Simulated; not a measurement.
## Pt(100) / 1 layer Ir(100) / Pt(100): conductance against the energy step

A convergence study of Pt(100) / 1 layer Ir(100) / Pt(100) over the energy step.

Main program and level: unnamed code; plane-wave DFT, PBE, PAW files; ballistic transport by layer matching (Landauer), zero bias.

**1. The starting structure**

The cell holds 10 atoms: 9 Pt and 1 Ir. Its edges and angles: a = 2.773 Å, b = 2.773 Å, c = 19.488 Å, α = 90.0°, β = 90.0°, γ = 90.0°. It derives from Pt and Ir. Regions: lead, 9 atoms (9 Pt); films, 1 atom (1 Ir). The structure is stacked along c, and the current runs across the ab planes.

**2. Rung 1**

This rung of a ladder sets the energy step to 0.038 eV. Energies from -0.27 to 0.27 eV in steps of 0.038 eV cover the slope of the Fermi function at 300 K, so the program can form a conductance.

The input, input.yaml:

```yaml
crystal:
  lattice:
    - [2.7731313745, 0.0, 0.0]
    - [0.0, 2.7731313745, 0.0]
    - [0.0, 0.0, 19.4879787422]
  atoms:
    - { symbol: Pt, position: [0.0, 0.0, 0.0503105023] }
    - { symbol: Pt, position: [0.5, 0.5, 0.150931507] }
    - { symbol: Pt, position: [0.0, 0.0, 0.2515525117] }
    - { symbol: Pt, position: [0.5, 0.5, 0.3521735163] }
    - { symbol: Ir, position: [0.0, 0.0, 0.4496894977] }
    - { symbol: Pt, position: [0.5, 0.5, 0.547205479] }
    - { symbol: Pt, position: [0.0, 0.0, 0.6478264837] }
    - { symbol: Pt, position: [0.5, 0.5, 0.7484474883] }
    - { symbol: Pt, position: [0.0, 0.0, 0.849068493] }
    - { symbol: Pt, position: [0.5, 0.5, 0.9496894977] }
kpoints:
  mp_grid: { grid: [11, 11, 2] }
hamiltonian:
  xc: pbe
scf:
  occupations: { method: fermi_dirac, width: 0.1 }
output:
  transmission:
    leads: [[0, 1]]
    kmesh: [18, 18]
    e_range: [-0.27, 0.27]
    de: 0.038
```

The run is started by

```bash
$ dft run input.yaml --threads 4 --pin off --max-ram 8192MiB --backend cpu --events-out ev --progress --plain --runs-dir out
```

Numbers of over 12 decimals in the logs are rounded to 6 here.

What it wrote:

```text
Engine: dft, aarch64-unknown-linux-gnu
Pseudopotentials: kind: paw
Pseudopotential: Pt, paw, valence charge 18, recommended cutoff 420 eV (normal), Pt.paw
Pseudopotential: Ir, paw, valence charge 17, recommended cutoff 420 eV (normal), Ir.paw
Functional definition: PBE
  parameter kappa = 0.804
  parameter beta = 0.066725
  exchange = pbe_x(kappa = kappa, mu = beta*pi^2/3)
  correlation = pbe_c(beta = beta)
Crystal: 10 atoms, lattice volume = 149.868 Å³
Basis set: ecut = 420 eV, 2973 PW (Γ)
Bands: 108, of which v1, the nominal top of the filled ones, is band 90 counted from 1 (89 counted from 0)
Symmetry: 16 space group operations
Space group: P4/mmm (ITA 123), of the structure as read, at distance tolerance 5.3e-5 Å
k-points: 42 of 242
Non-local potential: Pt, projectors of the file, l = 0: 3, l = 1: 2, l = 2: 2, l = 3: 1
Non-local potential: Ir, projectors of the file, l = 0: 3, l = 1: 2, l = 2: 2, l = 3: 1
PAW form: soft (Blöchl's): semilocal exchange-correlation on the pseudo side does not see the compensation charge
PAW one-centre angular grid: Pt, 590 points (default); XC on 64 Gauss nodes
PAW one-centre angular grid: Ir, 590 points (default); XC on 64 Gauss nodes
Initial density: superposition of atomic densities (neutral atoms: chi_scale 0, normalization atom), corrected by the library's trained network
Initial wavefunctions: pseudopotential atomic-orbital guess
Functional: x = pbe(κ = 0.804, μ = 0.219515), c = pbe(β = 0.066725)
SCF iter   1: F=—  HF=-124642.372830 eV  |F-HF|=—  |Δ(HF+E_count)|=         —  Δρ=5.67e-3  dr2=6.08e-1  ethr=1.77e-3  ⟨swp⟩=5.1  Hψ=14752  notcnv=0  defer=160
preconditioner: auto → Kerker (q_TF=auto, 2.810 Å⁻¹)  [metal: Δε(μ)=0.010 eV  Ē_g=8.698 eV  σ=0.100 eV  W_gap=0.03  n_scr=60 (ndim 8)  ℏωp=30.2 eV  f_vac=0.000  D(μ)=16.49/eV (n_scr^D=194)]
SCF iter   2: F=—  HF=-124642.378843 eV  |F-HF|=—  |Δ(HF+E_count)|=   6.01e-3  Δρ=2.97e-3  dr2=1.95e-1  ethr=3.40e-4  ⟨swp⟩=1.0  Hψ=5250  notcnv=0  defer=169
SCF iter   3: F=—  HF=-124642.379555 eV  |F-HF|=—  |Δ(HF+E_count)|=   7.12e-4  Δρ=3.40e-4  dr2=6.71e-3  ethr=1.09e-4  ⟨swp⟩=1.0  Hψ=4298  notcnv=0  defer=169
SCF iter   4: F=—  HF=-124642.379473 eV  |F-HF|=—  |Δ(HF+E_count)|=   8.15e-5  Δρ=1.19e-4  dr2=8.15e-4  ethr=3.75e-6  ⟨swp⟩=1.0  Hψ=4298  notcnv=0  defer=169
SCF iter   5: F=—  HF=-124642.379467 eV  |F-HF|=—  |Δ(HF+E_count)|=   6.52e-6  Δρ=3.82e-5  dr2=1.32e-5  ethr=4.55e-7  ⟨swp⟩=1.0  Hψ=4298  notcnv=0  defer=169
SCF iter   6: F=—  HF=-124642.379437 eV  |F-HF|=—  |Δ(HF+E_count)|=   3.00e-5  Δρ=8.68e-6  dr2=2.79e-7  ethr=7.40e-9  ⟨swp⟩=1.1  Hψ=4304  notcnv=0  defer=169
SCF iter   7: F=-124642.379437 eV  HF=-124642.379437 eV  |F-HF|=1.83e-8  |Δ(HF+E_count)|=   1.48e-8  Δρ=2.21e-6  dr2=2.28e-8  ethr=5.59e-11  ⟨swp⟩=7.0  Hψ=11081  notcnv=0
SCF 1 converged in 7 iterations: F = -124642.379437 eV  dr2 = 2.28e-8
  greatest PAW one-centre occupation: 1.000 electrons in one spin orbital (limit 2), on the Pt atom at site 5 (counted from 0), in its partial waves of l = 0
transmission: 199 of 1980 steps passed
transmission: 396 of 1980 steps passed
[...]
transmission: 1980 of 1980 steps passed
SCF converged after 7 iterations
Free energy (F): -124642.379437 eV
Harris-Foulkes:  -124642.379437 eV  (|F-HF|=1.83e-8)
Internal energy: -124641.847128 eV  (E = F + TS)
E sigma→0 (E₀):  -124642.113283 eV
Entropy (-TS):   -0.532308 eV (-53.231 meV/atom)
Fermi energy:    23.664173 eV
--- Per-component energies (eV) ---
  E_band       = -1237.713314
  E_kinetic    = 6369.269256
  E_local      = -14212.429735  (includes V_loc(G=0)·N_el)
  E_nonlocal   = 1870.279508
  E_hartree    = 5297.083414
  E_xc         = -2627.769214
  E_vxc        = -3030.849889  (∫ρ·V_xc dr)
  E_paw        = -94309.452976  (= ΣΔE_a)
  E_vpaw       = -2828.153227  (= ΣTr[D̂ρ^β])
  E_aug_tail   = 0.001849  (compensation charges beyond the density's cutoff)
  E_ewald      = -27028.829229
  E_smearing   = -0.532308  (= −TS)
  E_closure    = 0.000000  (closes the sum)
  Σ components = -124642.379437   (vs F -124642.379437, Δ=0.00e0)
--- Band table (eV; the first three rows and the last of 42) ---
  k-point 0: bands = [... 86 lower, 22.9527, 23.1394, 23.3846, 23.3909, 23.4531, 23.4531, 23.4606, 23.6002, ... 14 higher]
  k-point 1: bands = [... 86 lower, 22.7625, 22.8527, 22.9955, 22.9955, 23.2176, 23.4106, 23.6192, 23.9528, ... 14 higher]
  k-point 2: bands = [... 86 lower, 22.7446, 22.8448, 22.9175, 22.9495, 23.0968, 23.2642, 23.3186, 23.5820, ... 14 higher]
  k-point 41: bands = [... 86 lower, 24.0275, 24.0439, 24.1432, 24.8006, 25.7731, 25.9259, 26.8242, 26.9266, ... 14 higher]
--- Transmission ---
  basis      : 69 plane waves across, 36 finite elements along
  points     : 55, standing for a mesh of 18 x 18
  filling    : by the input's occupations and mesh, since the crystals that have channels conduct as metals do. If one of these is a semiconductor, that mesh has misplaced its level
  energies   : 15 from -0.270000 to 0.262000 eV about the Fermi level, 0.038000 eV apart; the leads are filled to 0.000000 eV, and channels, transmission and decay are at -0.004000 eV
  crystal 0  : Pt1, at the sites [0, 1], period 1.9609 Å, over 17.65 Å; its Hamiltonian steps by up to 15.1 meV
    offset         : up to 0.0000 Å between an atom of the period and one for which it stands
    filled         : 6.1 meV over the level at which it is neutral
    channels       : 2.209877e0 a spin
    conductance    : 2.1835e15 S/m² at 300 K; may be off by some 0.0 % by where its bands' edges are placed, 6.9 % from the k-mesh, 0.8 % from the distance to neutral
    slowest decay  : 0.0338 /Å at (0.4444, 0.0556)
  junction   : crystal 0 to crystal 0, -0.70 to 16.83 Å
    transmission   : 1.340030e0 a spin
    conductance    : 1.3601e15 S/m² at 300 K (1.4348e15 on every other point, 1.3633e15 on every other energy)
    error estimate : 0.2 % from the energy spacing and 177.0 % from band edges of the leads and from resonances (wavevectors taken as independent; lower de), 9.3 % from the k-mesh, 47.7 % from the steps of its leads' Hamiltonians or their offsets (lay more layers), 1.0 % from the distance to neutral
    resistance     : 2.7724e-4 Ω µm² beyond half of each lead's own
```

The job ended after 43 s (4 threads of Arm Neoverse V1, shared host; peak memory 0.87 GiB).

The column dr2 measures how far the density is from self-consistency, as an energy; F and HF (Harris–Foulkes) agree once it is small.

Numbers from this step:

```
free energy                                                                : -124642.3794 eV
energy at zero smearing                                                    : -124642.1133 eV
Fermi energy                                                               : 23.66 eV
cell area                                                                  : 7.690 Å²
step of the lead's potential                                               : 15.1 meV
ballistic conductance of the lead                                          : 2.18e15 S/m²
estimated errors of the lead's conductance                                 : 0, 6.9, 0.8 % (band edges, k-mesh, distance from neutral)
lead conductance per cell                                                  : 2.167 G₀
conductance of the junction                                                : 1.36e15 S/m²
junction conductance per cell                                              : 1.350 G₀
estimated errors of the junction's conductance                             : 0.2, 177, 9.3, 47.7, 1 % (energy step, band edges, k-mesh, leads' steps, distance from neutral)
area resistance that the stack adds (contact term taken off, spin by spin) : 0.2772 fΩ m²
```

Per spin. Table of transmission, zone mean by energy, zero at the Fermi level:

```csv
energy (eV),"transmission, zone mean"
-0.270,1.69
-0.232,1.70
-0.194,1.72
-0.156,1.62
-0.118,1.57
-0.080,1.55
-0.042,1.47
-0.004,1.34
0.034,1.28
0.072,1.20
0.110,1.10
0.148,0.989
0.186,0.935
0.224,0.931
0.262,0.908
```

Per spin. The open channels, zone mean, lead by energy, zero at the Fermi level:

```csv
energy (eV),"open channels, zone mean, lead"
-0.270,2.40
-0.232,2.49
-0.194,2.56
-0.156,2.38
-0.118,2.31
-0.080,2.31
-0.042,2.36
-0.004,2.21
0.034,2.08
0.072,1.90
0.110,1.71
0.148,1.63
0.186,1.42
0.224,1.32
0.262,1.21
```

Transmission over k1 and k2. At -0.0040 eV from the Fermi level (the log's summary may quote the solved energy on the other side of it).

Values, 12 rows by 16 columns, each cell a mean:
```
0.95 0.53 0.87 1.67 1.83 0.89 0.34 0.25 1.92 0.26 0.35 1.04 1.83 1.63 0.76 0.53
0.77 1.20 1.32 1.63 1.54 1.06 0.51 0.85 1.79 0.79 0.56 1.13 1.56 1.63 1.27 1.21
2.79 1.94 1.39 1.77 1.76 1.69 1.33 1.51 1.75 1.48 1.37 1.70 1.76 1.77 1.33 2.05
2.36 0.92 0.87 1.44 1.70 1.74 1.70 1.76 1.72 1.75 1.70 1.74 1.69 1.39 0.80 0.96
1.35 0.22 0.64 0.80 1.45 1.71 1.61 1.41 1.33 1.43 1.63 1.71 1.39 0.73 0.66 0.15
0.81 1.47 1.61 1.60 1.70 1.73 1.48 1.23 1.97 1.25 1.52 1.73 1.70 1.58 1.62 1.45
1.19 0.19 0.73 0.99 1.54 1.74 1.55 1.38 1.24 1.40 1.58 1.74 1.49 0.93 0.73 0.12
1.94 0.36 0.63 1.07 1.57 1.72 1.71 1.65 1.63 1.66 1.71 1.72 1.54 1.00 0.61 0.33
2.77 1.94 1.33 1.74 1.76 1.71 1.49 1.64 1.71 1.61 1.52 1.72 1.76 1.74 1.26 2.06
1.71 1.71 1.41 1.83 1.75 1.39 0.68 1.07 1.73 1.00 0.76 1.45 1.76 1.83 1.33 1.78
0.49 0.47 1.04 1.44 1.49 0.78 0.50 0.49 1.94 0.49 0.49 0.89 1.50 1.41 0.99 0.42
2.09 0.98 0.47 1.89 2.63 2.02 1.29 0.82 1.02 0.86 1.35 2.11 2.63 1.74 0.34 1.11
```
Columns: k1 (b1) from -0.5 to 0.444; rows upwards: k2 (b2) from -0.5 to 0.444.

The lead's potential steps by 15 meV from period to period, small in itself. The program estimates the junction's conductance to 9.3 % from the k-mesh, 1 % from the leads' distance from neutral and 48 % from their steps; more lead layers would test the latter.

By hand: 1/G − 1/G_lead = 1/1.360 − 1/2.183 = 0.277 fΩ m² with G in 10¹⁵ S/m².

**3. Rung 2**

This rung of a ladder sets the energy step to 0.026 eV.

Edit input.yaml of step 2 so:

```diff
@@ -27,2 +27,2 @@
     e_range: [-0.27, 0.27]
-    de: 0.038
+    de: 0.026
```

What it wrote:

```text
[...]
Crystal: 10 atoms, lattice volume = 149.868 Å³
Basis set: ecut = 420 eV, 2973 PW (Γ)
Bands: 108, of which v1, the nominal top of the filled ones, is band 90 counted from 1 (89 counted from 0)
Symmetry: 16 space group operations
[...]
k-points: 42 of 242
[...]
--- Transmission ---
  basis      : 69 plane waves across, 36 finite elements along
  points     : 55, standing for a mesh of 18 x 18
[...]
filled         : 6.0 meV over the level at which it is neutral
    channels       : 2.209877e0 a spin
[...]
slowest decay  : 0.0308 /Å at (0.4444, 0.0556)
  junction   : crystal 0 to crystal 0, -0.70 to 16.83 Å
    transmission   : 1.341371e0 a spin
[...]
resistance     : 2.7820e-4 Ω µm² beyond half of each lead's own
[key lines of the parts left out:]
SCF converged after 7 iterations
Free energy (F): -124642.379437 eV
Fermi energy:    23.664173 eV
```

Run time: 46 s. Hardware: 4 threads; peak memory 0.87 GiB.

This step gave:

| Property | Result |
| --- | --- |
| junction conductance per cell | 1.348 G₀ |
| estimated errors of the junction's conductance | 0.1, 0, 9.4, 11.7, 1 % (energy step, band edges, k-mesh, leads' steps, distance from neutral) |
| area resistance that the stack adds (contact term taken off, spin by spin) | 0.2782 fΩ m² |

Per spin. Table of transmission, zone mean by energy, zero at the Fermi level:

```csv
energy (eV),"transmission, zone mean"
-0.270,1.69
-0.244,1.70
-0.218,1.73
-0.192,1.73
-0.166,1.66
-0.140,1.62
-0.114,1.57
-0.088,1.56
-0.062,1.52
-0.036,1.44
-0.010,1.34
0.016,1.31
0.042,1.27
0.068,1.21
0.094,1.14
0.120,1.08
0.146,1.00
0.172,0.960
0.198,0.929
0.224,0.931
0.250,0.909
```

The conductance of the junction is 1.4e15 S/m², 0.12 % under the 1.4e15 S/m² of the last finished run, within the error estimates, leads' steps apart, of 177 and 9.4 %.

**4. Rung 3**

This rung of a ladder sets the energy step to 0.013 eV.

Edit input.yaml of step 3 so:

```diff
@@ -27,2 +27,2 @@
     e_range: [-0.27, 0.27]
-    de: 0.026
+    de: 0.013
```

What it wrote:

```text
[...]
Crystal: 10 atoms, lattice volume = 149.868 Å³
Basis set: ecut = 420 eV, 2973 PW (Γ)
Bands: 108, of which v1, the nominal top of the filled ones, is band 90 counted from 1 (89 counted from 0)
Symmetry: 16 space group operations
[...]
k-points: 42 of 242
[...]
--- Transmission ---
  basis      : 69 plane waves across, 36 finite elements along
  points     : 55, standing for a mesh of 18 x 18
[...]
filled         : 6.0 meV over the level at which it is neutral
    channels       : 2.200617e0 a spin
[...]
slowest decay  : 0.0367 /Å at (0.4444, 0.0556)
  junction   : crystal 0 to crystal 0, -0.70 to 16.83 Å
    transmission   : 1.332613e0 a spin
[...]
resistance     : 2.7815e-4 Ω µm² beyond half of each lead's own
[key lines of the parts left out:]
SCF converged after 7 iterations
Free energy (F): -124642.379437 eV
Fermi energy:    23.664173 eV
```

It took 62 s on 4 threads; peak memory 0.87 GiB.

Numbers from this step:

| Property | Result |
| --- | --- |
| estimated errors of the junction's conductance | 0.1, 0, 9.4, 12.5, 1 % (energy step, band edges, k-mesh, leads' steps, distance from neutral) |

The conductance of the junction is 1.4e15 S/m², 0 % under the 1.4e15 S/m² of the last finished run, within the error estimates, leads' steps apart, of 9.4 and 9.4 %. The estimate from the leads' steps, 12 %, is larger still.

**5. Rung 4**

This rung of a ladder sets the energy step to 0.0065 eV.

Edit input.yaml of step 4 so:

```diff
@@ -27,2 +27,2 @@
     e_range: [-0.27, 0.27]
-    de: 0.013
+    de: 0.0065
```

What it wrote:

```text
[...]
Crystal: 10 atoms, lattice volume = 149.868 Å³
Basis set: ecut = 420 eV, 2973 PW (Γ)
Bands: 108, of which v1, the nominal top of the filled ones, is band 90 counted from 1 (89 counted from 0)
Symmetry: 16 space group operations
[...]
k-points: 42 of 242
[...]
--- Transmission ---
  basis      : 69 plane waves across, 36 finite elements along
  points     : 55, standing for a mesh of 18 x 18
[...]
filled         : 6.0 meV over the level at which it is neutral
    channels       : 2.200617e0 a spin
[...]
slowest decay  : 0.0367 /Å at (0.4444, 0.0556)
  junction   : crystal 0 to crystal 0, -0.70 to 16.83 Å
    transmission   : 1.332613e0 a spin
[...]
resistance     : 2.7816e-4 Ω µm² beyond half of each lead's own
[key lines of the parts left out:]
SCF converged after 7 iterations
Free energy (F): -124642.379437 eV
Fermi energy:    23.664173 eV
```

The job ended after 94 s (4 threads; peak memory 0.87 GiB; 6 min of CPU time).

Numbers from this step:

```yaml
estimated_errors_of_the_junction_s_conductance: 0, 0, 9.4, 13.2, 1 % (energy step, band edges, k-mesh, leads' steps, distance from neutral)
```

Per spin. The transmission, zone mean by energy, zero at the Fermi level:

```csv
energy (eV),"transmission, zone mean"
-0.25050,1.69
-0.22450,1.72
-0.20500,1.74
-0.19850,1.73
-0.17250,1.69
-0.15300,1.62
-0.12700,1.59
-0.10100,1.57
-0.07500,1.54
-0.04900,1.47
-0.02300,1.38
0.00300,1.33
0.02250,1.30
0.04850,1.27
0.07450,1.19
0.10050,1.12
0.12650,1.06
0.15250,0.971
0.17200,0.960
0.19800,0.929
0.22400,0.931
0.25000,0.909
```

The conductance of the junction is 1.4e15 S/m², 0 % under the 1.4e15 S/m² of the last finished run, within the error estimates, leads' steps apart, of 9.4 and 9.4 %. The estimate from the leads' steps, 13 %, is larger still.

**6. The ladder**

Times are for 4 threads of Arm Neoverse V1, shared host. Results by setting:

```csv
no.,rung (eV),conductance of the junction (S/m²),"area resistance that the stack adds (contact term taken off, spin by spin) (fΩ m²)",time,memory (GiB)
1,0.0065,1.36e15,0.2782,94 s,0.87
2,0.013,1.36e15,0.2782,62 s,0.87
3,0.026,1.36e15,0.2782,46 s,0.87
4,0.038,1.36e15,0.2772,43 s,0.87
```

The runs together. Table of transmission, zone mean by energy, zero at the Fermi level:

```csv
energy (eV),0.0065,0.013,0.026,0.038
-0.25050,1.69,1.69,1.69,1.70
-0.22450,1.72,1.72,1.72,1.71
-0.21800,1.73,1.73,1.73,1.71
-0.20500,1.74,1.74,1.73,1.72
-0.19850,1.73,1.74,1.73,1.72
-0.17250,1.69,1.67,1.67,1.67
-0.15300,1.62,1.62,1.64,1.62
-0.12700,1.59,1.59,1.59,1.58
-0.10100,1.57,1.57,1.57,1.56
-0.07500,1.54,1.54,1.54,1.54
-0.04900,1.47,1.47,1.48,1.48
-0.02300,1.38,1.38,1.39,1.40
0.00300,1.33,1.33,1.32,1.33
0.02250,1.30,1.30,1.30,1.30
0.04850,1.27,1.27,1.26,1.25
0.07450,1.19,1.19,1.19,1.19
0.10050,1.12,1.12,1.13,1.12
0.12650,1.06,1.06,1.06,1.05
0.15250,0.971,0.989,0.994,0.983
0.17200,0.960,0.960,0.960,0.955
0.19800,0.929,0.929,0.929,0.934
0.22400,0.931,0.931,0.931,0.931
0.25000,0.909,0.909,0.909,0.915
```

**7. Outcome**

```json
{
  "conductance, energy step 0.038": "1.360×10¹⁵ S/m²",
  "conductance, energy step 0.026": "1.358×10¹⁵ S/m²",
  "conductance, energy step 0.013": "1.358×10¹⁵ S/m²",
  "conductance, energy step 0.0065": "1.358×10¹⁵ S/m²"
}
```

Over the ladder the conductance spans 0.13 %. Distance from the last rung (0.0065, 94 s): 0.038: 0.13 % in 43 s; 0.026: 0 % in 46 s; 0.013: 0 % in 62 s. From 0.038 on, every rung lies within 2 % of the last, at 45 % of its time. The area resistance, a difference of two terms and so more sensitive, spans 0.277 to 0.278 fΩ m² over the rungs at advised settings. The last rung is a reference, not a proven limit, and errors from the settings that all rungs share don't show in this ladder. Spin-orbit coupling is left out, which matters for Ir and Pt. The program's error estimates for the conductances, leads' steps apart, run from 9.4 to 177 %. Ir(100) is stretched by 2.1 % in plane to fit Pt(100).

[Logs are printed without paths, hosts, clocks, repeated set-up lines and the standing remarks that a program may print on its own settings, such as how far it seeks lower states.]

[Hosts, paths, dates, database ids (printed as entryN), source tags and the programs' standing remarks are cut or masked in the printed files.]
